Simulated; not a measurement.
# What other settings do to the phonons of SiGe (model cell, started as CsCl type), part 2 of 2

Which inputs matter for the phonons of SiGe (model cell, started as CsCl type), and which break the run?

DFT LDA, scalar-relativistic, plane waves, PAW.

So far, highest frequency on the path or at a solved wavevector (cm⁻¹): step 3 (the dispersion) 195; step 4 (q mesh 2×2×2, other threshold) 195.

The structure was built from a prototype and need not be the compound's stable phase.

## Step 5: Test: listed wavevectors

The change under test: listed wavevectors. Wavevectors can be solved one by one, with no interpolation.

input.yaml reads:

```yaml
crystal:
  lattice:
    - [3.1839675854, 0.0, 0.0]
    - [0.0, 3.1839675854, 0.0]
    - [0.0, 0.0, 3.1839675854]
  atoms:
    - { symbol: Ge, position: [0.0, 0.0, 0.0] }
    - { symbol: Si, position: [0.5, 0.5, 0.5] }
kpoints:
  mp_grid: { grid: [12, 12, 12] }
hamiltonian:
  xc: lda
scf:
  occupations: { method: methfessel_paxton, width: 0.15 }
output:
  eigenvalues: true
phonons:
  method: dfpt
  qpoints: [[0.5, 0, 0], [0.5, 0.5, 0], [0.25, 0, 0]]
```

Run with:

```
$ dft run input.yaml --threads 4 --pin off --max-ram 7168MiB --backend cpu --events-out ev --progress --plain --runs-dir out
```

Numbers of over 12 decimals in the logs are rounded to 6 here.

Log:

```text
[...]
Crystal: 2 atoms, lattice volume = 32.278 Å³
Basis set: ecut = 420 eV, 619 PW (Γ), exchange–correlation on 48×48×48 points (8 copies of the dense FFT grid, shifted against one another)
Bands: 13, of which v1, the nominal top of the filled ones, is band 9 counted from 1 (8 counted from 0)
Symmetry: 48 space group operations
k-points: 84 of 1728
[...]
SCF iter   1: F=—  HF=-4823.506319 eV  |F-HF|=—  |Δ(HF+E_count)|=         —  Δρ=4.80e-3  dr2=5.91e-3  ethr=1.77e-3  ⟨swp⟩=5.2  Hψ=13289  notcnv=0  defer=11
[...]
SCF iter   8: F=-4823.503424 eV  HF=-4823.503424 eV  |F-HF|=6.37e-12  |Δ(HF+E_count)|=   1.65e-9  S|Δr|=    0.00e0  Δρ=1.52e-7  dr2=3.91e-12  ethr=1.00e-12  ⟨swp⟩=7.7  Hψ=7739  notcnv=0
[...]
SCF 1 converged in 8 iterations: F = -4823.503424 eV  dr2 = 3.91e-12
[...]
SCF converged after 8 iterations
[...]
Free energy (F): -4823.503424 eV
[...]
Internal energy: -4823.504033 eV  (E = F + TS)
E sigma→0 (E₀):  -4823.503576 eV
Entropy (-TS):   0.000608 eV (0.304 meV/atom)
Fermi energy:    11.058484 eV
[...]
--- Band table (eV; the first three rows and the last of 84) ---
  k-point 0: bands = [... 5 lower, -2.8371, 10.3466, 10.5772, 10.5772, 10.5772, 14.5644, 14.5644, 21.4911, ... 4 higher]
  k-point 1: bands = [... 5 lower, -2.7362, 8.8680, 10.6763, 10.6763, 11.3813, 14.6580, 15.4980, 20.8810, ... 4 higher]
  k-point 2: bands = [... 5 lower, -2.4335, 7.0440, 10.9728, 10.9728, 11.8929, 14.9376, 17.5796, 19.5664, ... 4 higher]
  k-point 83: bands = [... 5 lower, 5.7351, 7.0223, 8.5436, 8.5436, 8.5436, 8.9320, 8.9320, 8.9320, ... 4 higher]
[...]
ASR residual: 3.334e-5 → 0.000e0 eV/Å²; symmetrization residual: 6.745e-6 eV/Å²
  ASR residual per site (eV/Å²): 1.13e-5 3.33e-5
  Γ frequencies (cm⁻¹): 0.00 0.00 0.00 174.79 174.79 174.79
[...]
--- Phonons (arbitrary-q DFPT): 3 explicit q-points ---
  q = [0.5, 0, 0] (4 solved perturbations in 1078 linear systems a pass and spin channel, the states on 343 of 1728 k-point pairs; hermiticity 2.71e-13, symmetrization 3.70e-13): 66.24 66.24 117.59 129.14 129.14 134.34
[...]
```

Wall time 40 s (4 threads of Arm Neoverse V2, shared host); peak memory 0.96 GiB; 2.5 min of CPU time.

This step gave:

```
sum-rule residual before enforcement : 3.33e-5 eV/Å²
```

Frequencies (cm⁻¹) solved at each listed wavevector; negative means imaginary. Points related by symmetry give equal rows. Frequencies by wavevector, by row:

```tsv
q in reciprocal lattice units	mode 1	mode 2	mode 3	mode 4	mode 5	mode 6
0.5 0 0	66.2	66.2	117.6	129.1	129.1	134.3
0.5 0.5 0	-65	-61.3	16.4	16.4	167.8	167.8
0.25 0 0	44.5	44.5	94.3	133.1	133.1	142.6
```

Patterns of degenerate modes are one choice out of their space. The modes at Γ (shares of kinetic energy by element, %):

```tsv
mode	frequency (cm⁻¹)	symmetry	Ge %	Si %
1	0.0	acoustic	72	28
2	0.0	acoustic	72	28
3	0.0	acoustic	72	28
4	174.8	T1u	28	72
5	174.8	T1u	28	72
6	174.8	T1u	28	72
```

Solved one by one, the lowest modes are 66.2 cm⁻¹ at q = (0.5, 0, 0), -65.0 cm⁻¹ at q = (0.5, 0.5, 0) and 44.5 cm⁻¹ at q = (0.25, 0, 0).

## Step 6: Test: a typed displacement of 0.08 Å

The change under test: a typed displacement of 0.08 Å. A short step drowns in force noise and a long one picks up anharmonic terms. Against the base run the input also has finite displacements, to which this key belongs, in place of linear response, in a 2×2×2 supercell.

input.yaml, the sections that differ from step 5:

```yaml
phonons:
  method: fd
  supercell: [2, 2, 2]
  temperatures: { t_max: 1000, t_step: 50 }
  qpath:
    path:
      - [[0.0, 0.0, 0.0], [0.0, 0.5, 0.0], [0.5, 0.5, 0.0], [0.0, 0.0, 0.0], [0.5, 0.5, 0.5], [0.0, 0.5, 0.0]]
      - [[0.5, 0.5, 0.5], [0.5, 0.5, 0.0]]
    npoints: 10
  amplitude: 0.08
# crystal, kpoints, hamiltonian, scf, output: as in step 5
```

Log:

```text
Engine: dft, aarch64-unknown-linux-gnu
Pseudopotentials: kind: paw
Pseudopotential: Ge, paw, valence charge 14, recommended cutoff 420 eV (normal), Ge.paw
Pseudopotential: Si, paw, valence charge 4, recommended cutoff 420 eV (normal), Si.paw
Functional definition: SPW92
  exchange = slater_x
  correlation = pw_c
Crystal: 16 atoms, lattice volume = 258.224 Å³
Basis set: ecut = 420 eV, 5041 PW (Γ)
Bands: 88, of which v1, the nominal top of the filled ones, is band 72 counted from 1 (71 counted from 0)
Symmetry: 384 space group operations
k-points: 20 of 216
Non-local potential: Ge, projectors of the file, l = 0: 2, l = 1: 2, l = 2: 3, l = 3: 1
Non-local potential: Si, projectors of the file, l = 0: 2, l = 1: 2, l = 2: 2
PAW form: soft (Blöchl's): semilocal exchange-correlation on the pseudo side does not see the compensation charge
PAW frozen core: Ge, regenerated for the run's functional, and the local potential with it (the file was generated under x = pbe(κ = 0.804, μ = 0.219515), c = pbe(β = 0.066725))
PAW frozen core: Si, regenerated for the run's functional, and the local potential with it (the file was generated under x = pbe(κ = 0.804, μ = 0.219515), c = pbe(β = 0.066725))
PAW one-centre angular grid: Ge, 590 points (default); XC on 64 Gauss nodes
PAW one-centre angular grid: Si, 110 points (default); XC on 64 Gauss nodes
Initial density: handed on by an earlier stage of this run
Initial wavefunctions: those handed on with the density
Functional: x = slater, c = lda
SCF iter   1: F=—  HF=-38588.027390 eV  |F-HF|=—  |Δ(HF+E_count)|=         —  Δρ=1.53e-7  dr2=3.23e-11  ethr=6.94e-12  ⟨swp⟩=3.0  Hψ=4534  notcnv=0
preconditioner: auto → Kerker (q_TF=auto, 2.475 Å⁻¹)  [metal: Δε(μ)=0.034 eV  Ē_g=18.386 eV  σ=0.150 eV  W_gap=0.19  n_scr=80 (ndim 8)  ℏωp=27.7 eV  f_vac=0.000  D(μ)=4.04/eV (n_scr^D=18)]
SCF iter   2: F=-38588.027390 eV  HF=-38588.027390 eV  |F-HF|=0.00e0  |Δ(HF+E_count)|=  2.91e-11  S|Δr|=    0.00e0  Δρ=5.08e-8  dr2=7.80e-12  ethr=1.00e-12  ⟨swp⟩=3.0  Hψ=3985  notcnv=0
SCF 1 converged in 2 iterations: F = -38588.027390 eV  dr2 = 7.80e-12
[...]
Bands: 13, of which v1, the nominal top of the filled ones, is band 9 counted from 1 (8 counted from 0)
Symmetry: 48 space group operations
k-points: 84 of 1728
[...]
eigensolver tolerance schedule: the retry pair's looser diagonalisation over-reported the residual by 384206.27 of it (diagonalisation noise at an unbounded share of the residual, at the tolerance the schedule requests for it); recorded, not acted on — ethr = c·dr2/N_el stays at c = 1.0e-1
[...]
SCF 2 converged in 2 iterations: F = -4823.503424 eV  dr2 = 3.19e-11
[...]
phonons: the bands overlap, so this run is a metal and interpolates without the dipole-dipole term. If the crystal is really an insulator or semiconductor, its LO-TO splitting is missing
Symmetry: 6 space group operations
k-points: 32 of 216 (time reversal used)
[...]
SCF 3 converged in 9 iterations: F = -38588.019589 eV  dr2 = 9.97e-12
Symmetry: 4 space group operations
k-points: 52 of 216 (time reversal used)
[...]
SCF 4 converged in 9 iterations: F = -38588.021536 eV  dr2 = 1.23e-11
[...]
the harmonic batch is solved at displacements of 0.04 Å and a dr2 threshold of 1.0e-9 eV too, to whose constants those of the typed 0.08 Å and 1.0e-9 eV are held (scf.occupations.method, Limitations)
[...]
SCF 5 converged in 2 iterations: F = -38588.027390 eV  dr2 = 7.80e-12
[...]
```

Elapsed: 60 s, on 4 threads; peak memory 1.4 GiB.

The run was cut off at the time limit after its SCF cycle had converged; no result of it is taken.

The program's message: “Warning: RAYON”

## Step 7: Results

| Item | Value |
| --- | --- |
| highest optical mode at the zone centre (no LO-TO term), base | 175 cm⁻¹ |
| lowest optical zone-centre mode, base | 175 cm⁻¹ |
| highest optical mode at the zone centre (no LO-TO term), SCF threshold 1e-05 eV | 175 cm⁻¹ |
| lowest optical zone-centre mode, SCF threshold 1e-05 eV | 175 cm⁻¹ |
| highest optical mode at the zone centre (no LO-TO term), listed wavevectors | 175 cm⁻¹ |
| lowest optical zone-centre mode, listed wavevectors | 175 cm⁻¹ |

What this shows: With SCF threshold 1e-05 eV the modes at Γ move by less than 0.1 cm⁻¹. Solved one by one, the lowest modes are 66.2 cm⁻¹ at q = (0.5, 0, 0), -65.0 cm⁻¹ at q = (0.5, 0.5, 0) and 44.5 cm⁻¹ at q = (0.25, 0, 0). With a typed displacement of 0.08 Å the run was stopped at its time limit after 60 s, which says nothing on the setting. The base run itself has imaginary modes: it ran to its end, but the structure is not a minimum. With no gap, or one that is small against the smearing, the frequencies hang on the k mesh and the smearing, most of all near Kohn anomalies. The starting cell was built on a prototype and not taken from a measurement, so the phase need not exist. These are harmonic frequencies at zero temperature: anharmonic shifts, linewidths and thermal expansion are left out.

[Logs are printed without paths, hosts, clocks, repeated set-up lines and the standing remarks that a program may print on its own settings, such as how far it seeks lower states.]

[Hosts, paths, dates, database ids (printed as entryN), source tags and the programs' standing remarks are cut or masked in the printed files.]
